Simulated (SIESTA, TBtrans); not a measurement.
# Transport through 9 atomic layers of GaAs(001), As-terminated, between Fe(100) leads (relaxed at zero bias, lead layers held), part 2 of 4

A study of how the conductance of 9 atomic layers of GaAs(001), As-terminated, between Fe(100) leads (relaxed at zero bias, lead layers held) changes with the level of theory. The current runs along the third cell vector; the first and last atoms are layers of the leads.

SIESTA 5.4.2 and TBtrans 5.4.2; PBE, numerical atomic orbitals (DZP), PseudoDojo norm-conserving files converted to PSML; other levels are named step by step (the session's first sound run).

So far. Step 2 (Relaxing the channel): The path lists 7 of the run's 8 geometries; the energy of the last one is missing from the table. From the first geometry to the last the energy changes by -0.238 eV. Step 3 (One principal layer of the lead): SIESTA lists orbital radii in bohr. The longest on the lead's atoms, 6.58 bohr, is 3.48 Å, so two such orbitals overlap up to 6.96 Å; the nearest atoms of layers two apart are 10.11 Å apart.

## 4. The junction at zero bias, case PBE, DZP, periodic

This step: PBE, numerical atomic orbitals (DZP), PseudoDojo norm-conserving files converted to PSML; periodic run of the junction (SIESTA 5.4.2).

System of this step: 9 atomic layers of GaAs(001), As-terminated, between Fe(100) leads as built, then relaxed. The cell holds 43 atoms: 34 Fe, 5 As and 4 Ga. Its edges and angles: a = 4.002 Å, b = 4.002 Å, c = 37.591 Å, α = 90.0°, β = 90.0°, γ = 90.0°. Regions: left electrode layer, 12 atoms (12 Fe); scattering region, 19 atoms (10 Fe, 5 As and 4 Ga); right electrode layer, 12 atoms (12 Fe). The structure's axis is c.

The junction runs as a periodic cell, and its Hamiltonian is saved for the transmission.

Contents of DEV.fdf:

```
SystemLabel DEV
NumberOfAtoms 43
NumberOfSpecies 3
%block ChemicalSpeciesLabel
  1 26 Fe
  2 33 As
  3 31 Ga
%endblock ChemicalSpeciesLabel
LatticeConstant 1.0 Ang
%block LatticeVectors
  4.002224 0.000000 0.000000
  0.000000 4.002224 0.000000
  0.000000 0.000000 37.590556
%endblock LatticeVectors
AtomicCoordinatesFormat Ang
%block AtomicCoordinatesAndAtomicSpecies
  0.000000 0.000000 0.707500 1
  2.001112 2.001112 0.707500 1
  2.001112 0.000000 2.122500 1
  0.000000 2.001112 2.122500 1
  0.000000 0.000000 3.537500 1
  2.001112 2.001112 3.537500 1
  2.001112 0.000000 4.952500 1
  0.000000 2.001112 4.952500 1
  0.000000 0.000000 6.367500 1
  2.001112 2.001112 6.367500 1
  2.001112 0.000000 7.782500 1
  0.000000 2.001112 7.782500 1
  0.000000 0.000000 9.190202 1
  2.001112 2.001112 9.193229 1
  2.001112 0.000000 10.591486 1
  -0.000000 2.001112 10.650423 1
  -0.000000 -0.000000 12.103911 2
  2.001112 -0.000000 13.744957 3
  2.001112 2.001112 15.181473 2
  0.000000 2.001112 16.645502 3
  0.000000 0.000000 18.087109 2
  2.001112 -0.000000 19.529353 3
  2.001112 2.001112 20.993646 2
  -0.000000 2.001112 22.429507 3
  0.000000 -0.000000 24.070881 2
  2.001112 -0.000000 25.523744 1
  -0.000000 2.001112 25.587549 1
  0.000000 0.000000 26.986233 1
  2.001112 2.001112 26.983253 1
  2.001112 0.000000 28.398879 1
  -0.000000 2.001112 28.404303 1
  0.000000 0.000000 29.808056 1
  2.001112 2.001112 29.808056 1
  2.001112 0.000000 31.223056 1
  0.000000 2.001112 31.223056 1
  0.000000 0.000000 32.638056 1
  2.001112 2.001112 32.638056 1
  2.001112 0.000000 34.053056 1
  0.000000 2.001112 34.053056 1
  0.000000 0.000000 35.468056 1
  2.001112 2.001112 35.468056 1
  2.001112 0.000000 36.883056 1
  0.000000 2.001112 36.883056 1
%endblock AtomicCoordinatesAndAtomicSpecies
%block DM.InitSpin
  1 2.50
  2 2.50
  3 2.50
  4 2.50
  5 2.50
  6 2.50
  7 2.50
  8 2.50
  9 2.50
  10 2.50
  11 2.50
  12 2.50
  13 2.50
  14 2.50
  15 2.50
  16 2.50
  26 2.50
  27 2.50
  28 2.50
  29 2.50
  30 2.50
  31 2.50
  32 2.50
  33 2.50
  34 2.50
  35 2.50
  36 2.50
  37 2.50
  38 2.50
  39 2.50
  40 2.50
  41 2.50
  42 2.50
  43 2.50
%endblock DM.InitSpin
XC.Functional GGA
XC.Authors PBE
PAO.BasisSize DZP
PAO.EnergyShift 0.01 Ry
PAO.SplitNorm 0.15
Mesh.Cutoff 300 Ry
ElectronicTemperature 300 K
Spin polarized
MaxSCFIterations 200
SCF.MustConverge true
SCF.DM.Tolerance 0.0001
SCF.H.Tolerance 0.001 eV
SCF.Mixer.Method Pulay
SCF.Mixer.Weight 0.05
SCF.Mixer.History 10
WriteMullikenPop 1
%block kgrid.MonkhorstPack
  6 0 0 0.0
  0 6 0 0.0
  0 0 2 0.0
%endblock kgrid.MonkhorstPack
%block TS.Elecs
  Left
  Right
%endblock TS.Elecs
%block TS.Elec.Left
  HS ELEC.TSHS
  DM-init bulk
  chemical-potential Left
  semi-inf-direction -A3
  electrode-position 1
  bulk true
  Eta 0.0001 eV
  Out-of-core true
  tbt.Out-of-core false
%endblock TS.Elec.Left
%block TS.Elec.Right
  HS ELEC.TSHS
  DM-init bulk
  chemical-potential Right
  semi-inf-direction +A3
  electrode-position end -1
  bulk true
  Eta 0.0001 eV
  Out-of-core true
  tbt.Out-of-core false
%endblock TS.Elec.Right
%block TS.ChemPots
  Left
  Right
%endblock TS.ChemPots
%block TS.ChemPot.Left
  mu V/2
  contour.eq
    begin
      C-Left
      T-Left
    end
%endblock TS.ChemPot.Left
%block TS.Contour.C-Left
  part circle
  from -110.0 eV + V/2 to -10 kT + V/2
  points 40
  method g-legendre
%endblock TS.Contour.C-Left
%block TS.Contour.T-Left
  part tail
  from prev to inf
  points 10
  method g-fermi
%endblock TS.Contour.T-Left
%block TS.ChemPot.Right
  mu -V/2
  contour.eq
    begin
      C-Right
      T-Right
    end
%endblock TS.ChemPot.Right
%block TS.Contour.C-Right
  part circle
  from -110.0 eV - V/2 to -10 kT - V/2
  points 40
  method g-legendre
%endblock TS.Contour.C-Right
%block TS.Contour.T-Right
  part tail
  from prev to inf
  points 10
  method g-fermi
%endblock TS.Contour.T-Right
TS.Elecs.Neglect.Principal true
TS.Contours.Eq.Pole 2.5 eV
%block TS.Contours.nEq
  neq
%endblock TS.Contours.nEq
%block TS.Contour.nEq.neq
  part line
  from -|V|/2 - 5 kT to |V|/2 + 5 kT
  delta 0.02 eV
  method mid-rule
%endblock TS.Contour.nEq.neq
Diag.ParallelOverK true
SaveElectrostaticPotential true
DM.UseSaveDM true
SolutionMethod diagon
TS.HS.Save true
```

Command:

```bash
> OMP_NUM_THREADS=1 mpirun -n 4 siesta DEV.fdf > periodic.scf0.out
```

The program printed:

```text
[set-up: chosen lines alone; mixer, timer, moment and ruler lines and repeats of a warning are left out throughout]
                           *  WELCOME TO SIESTA  *
reinit: Reading from file DEV.fdf
reinit: System Label: DEV
Semicore shell(s) with  8 electrons included in the valence for Fe
Semicore shell(s) with 10 electrons included in the valence for As
Semicore shell(s) with 10 electrons included in the valence for Ga
# WARNING: This information might be incomplete!
siesta: System type = bulk
initatomlists: Number of atoms, orbitals, and projectors:     43   808   774
redata: Spin configuration                          = collinear
redata: Mesh Cutoff                                 =   300.0000 Ry
redata: Max. number of SCF Iter                     =      200
Total number of electrons:   671.000000
siesta: k-grid: Number of k-points = 46
Attempting to read DM from file... Failed...
InitMesh: MESH = 48 x 48 x 400 = 921600
InitMesh: Mesh cutoff (required, used) =   300.000   312.942 Ry
[...]
iscf     Eharris(eV)        E_KS(eV)     FreeEng(eV)     dDmax    Ef(eV) dHmax(eV)
   scf:    1  -138103.532376  -138523.163008  -138523.239317  0.491117 -2.249827 38.600863
   scf:    2  -133768.626744  -137065.530877  -137065.604982  0.306299 -3.144599263.442160
   scf:    3  -134593.648386  -137909.250165  -137909.333967  0.455742 -2.859693199.340307
   scf:    4  -138641.025776  -138561.079114  -138561.154706  0.119605 -2.962419 43.516784
   scf:    5  -138444.044908  -138559.291099  -138559.377168  0.212015 -3.057094 60.000705
   scf:    6  -138608.251339  -138617.853759  -138617.949221  0.114866 -3.082099 14.673452
   scf:    7  -138623.427194  -138631.372679  -138631.470054  0.131979 -3.421351 31.297388
   scf:    8  -138643.774865  -138650.793174  -138650.892814  0.096880 -3.637719 21.152911
   scf:    9  -138676.312121  -138669.689215  -138669.785623  0.065990 -4.001311  5.582958
   scf:   10  -138668.768050  -138671.236812  -138671.335088  0.044261 -4.122856  8.516743
   scf:   11  -138672.678667  -138672.229096  -138672.328649  0.010282 -4.169430  6.197505
   scf:   12  -138672.956521  -138672.761084  -138672.860156  0.013718 -4.168323  3.855838
   scf:   13  -138673.314549  -138673.130239  -138673.229391  0.009058 -4.197110  1.326052
   scf:   14  -138673.203171  -138673.180620  -138673.279486  0.002359 -4.202980  0.574249
   scf:   15  -138673.271723  -138673.226412  -138673.324741  0.002535 -4.204726  0.520705
   scf:   16  -138673.447328  -138673.342808  -138673.439617  0.009082 -4.211015  0.740736
   scf:   17  -138673.394159  -138673.373482  -138673.469878  0.002909 -4.211277  0.529555
   scf:   18  -138673.414646  -138673.394746  -138673.490843  0.002532 -4.213139  0.462107
   scf:   19  -138673.406408  -138673.402161  -138673.498176  0.001216 -4.214107  0.447269
   scf:   20  -138673.431521  -138673.417773  -138673.513714  0.001878 -4.216770  0.240538
   scf:   21  -138673.459411  -138673.438750  -138673.534563  0.003772 -4.218259  0.292065
   scf:   22  -138673.454304  -138673.446878  -138673.542648  0.001775 -4.218254  0.184460
   scf:   23  -138673.453849  -138673.450577  -138673.546351  0.000975 -4.218188  0.093124
   scf:   24  -138673.459675  -138673.455201  -138673.550994  0.001396 -4.216019  0.105260
[... further lines left out ...]
   scf:   30  -138673.464766  -138673.464637  -138673.560752  0.000321 -4.208481  0.066860
   scf:   31  -138673.465512  -138673.465096  -138673.561265  0.000615 -4.208735  0.048661
   scf:   32  -138673.465489  -138673.465305  -138673.561566  0.000590 -4.207769  0.037547
   scf:   33  -138673.465626  -138673.465466  -138673.561820  0.000702 -4.207394  0.019267
   scf:   34  -138673.465529  -138673.465492  -138673.561927  0.000618 -4.206999  0.022145
   scf:   35  -138673.465488  -138673.465491  -138673.561936  0.000058 -4.207019  0.020392
   scf:   36  -138673.465487  -138673.465489  -138673.561958  0.000167 -4.206953  0.015409
   scf:   37  -138673.465438  -138673.465463  -138673.562021  0.000470 -4.206955  0.012393
   scf:   38  -138673.465356  -138673.465408  -138673.562084  0.000603 -4.206743  0.019544
   scf:   39  -138673.465369  -138673.465389  -138673.562099  0.000282 -4.206659  0.016685
   scf:   40  -138673.465344  -138673.465367  -138673.562118  0.000225 -4.206536  0.011599
   scf:   41  -138673.465314  -138673.465340  -138673.562137  0.000217 -4.206442  0.008501
   scf:   42  -138673.465294  -138673.465317  -138673.562152  0.000161 -4.206351  0.009209
   scf:   43  -138673.465166  -138673.465240  -138673.562185  0.000517 -4.206179  0.010212
   scf:   44  -138673.465141  -138673.465190  -138673.562203  0.000283 -4.206131  0.007423
   scf:   45  -138673.465100  -138673.465144  -138673.562215  0.000228 -4.206099  0.005446
   scf:   46  -138673.465050  -138673.465096  -138673.562225  0.000226 -4.206118  0.003690
   scf:   47  -138673.464963  -138673.465028  -138673.562233  0.000352 -4.206063  0.003030
   scf:   48  -138673.465012  -138673.465021  -138673.562234  0.000040 -4.206105  0.002076
   scf:   49  -138673.464992  -138673.465006  -138673.562236  0.000062 -4.206108  0.002026
   scf:   50  -138673.464959  -138673.464983  -138673.562238  0.000117 -4.206092  0.003068
   scf:   51  -138673.464942  -138673.464962  -138673.562239  0.000116 -4.206065  0.001644
   scf:   52  -138673.464948  -138673.464955  -138673.562239  0.000039 -4.206046  0.001312
   scf:   53  -138673.464954  -138673.464955  -138673.562240  0.000015 -4.206028  0.000956
SCF Convergence by DM+H criterion
max |DM_out - DM_in|         :     0.0000152489
max |H_out - H_in|      (eV) :     0.0009564914
SCF cycle converged after 53 iterations
[...]
siesta: E_KS(eV) =          -138673.4650
[...]
Max    0.325892    constrained
[...]
[... cut ...]
[...]
siesta: Final energy (eV):
siesta:  Band Struct. =  -22721.110123
siesta:       Kinetic =   70550.583563
siesta:       Hartree =  266373.548321
siesta:         Edftu =       0.000000
siesta:       Eso     =       0.000000
siesta:    Ext. field =       0.000000
siesta:         Exch. =  -20799.724442
siesta:         Corr. =   -1176.876182
siesta:     Bulk bias =       0.000000
siesta:   Exch.-corr. =  -21976.600624
siesta:  Ion-electron = -605835.410022
siesta:       Ion-ion =  152214.413808
siesta:       Ekinion =       0.000000
siesta: D3 dispersion =       0.000000
siesta:         Total = -138673.464955
siesta:         Fermi =      -4.206028
[...]
WARNING: BASIS_ENTHALPY and BASIS_HARRIS_ENTHALPY files are deprecated. They will be removed in future releases.
[...]
Job completed
Job completed
```

The job ended after 46 min (4 MPI ranks of Arm Neoverse V2, shared host; peak memory 1.9 GiB).

Numbers from this step:

| Property | Result |
| --- | --- |
| free energy | -138673.5622 eV |
| Fermi energy | -4.206 eV |
| orbitals | 808 |

Mulliken moment by element, in μB:

```csv
element,atoms,mean,spread (r.m.s.),least,largest
Fe,34,2.28,0.11,2.20,2.58
As,5,-0.03,0.06,-0.11,0.02
Ga,4,0.00,0.01,-0.01,0.01
```

The atoms farthest from the mean of their element:

| atom | x, y, z (Å) | Mulliken moment (μB) |
| --- | --- | --- |
| Fe15 | 2.00, 0.00, 10.59 | 2.58 |
| Fe27 | 0.00, 2.00, 25.59 | 2.58 |
| Fe26 | 2.00, 0.00, 25.52 | 2.53 |
| Fe16 | 0.00, 2.00, 10.65 | 2.52 |
| Fe29 | 2.00, 2.00, 26.98 | 2.40 |
| Fe14 | 2.00, 2.00, 9.19 | 2.39 |
| Fe41 | 2.00, 2.00, 35.47 | 2.20 |
| Fe2 | 2.00, 2.00, 0.71 | 2.20 |

This run is periodic; the leads' self-energies come in only at the next step. The largest force on an atom between the electrode layers is 0.33 eV/Å.

[end of part 2 of 4]

[Logs are printed without paths, hosts, clocks, repeated set-up lines and the standing remarks that a program may print on its own settings, such as how far it seeks lower states.]

[Hosts, paths, dates, database ids (printed as entryN), source tags and the programs' standing remarks are cut or masked in the printed files.]

[The hand estimate by Mott's formula is printed only where it lies within 25 % of the full integral.]
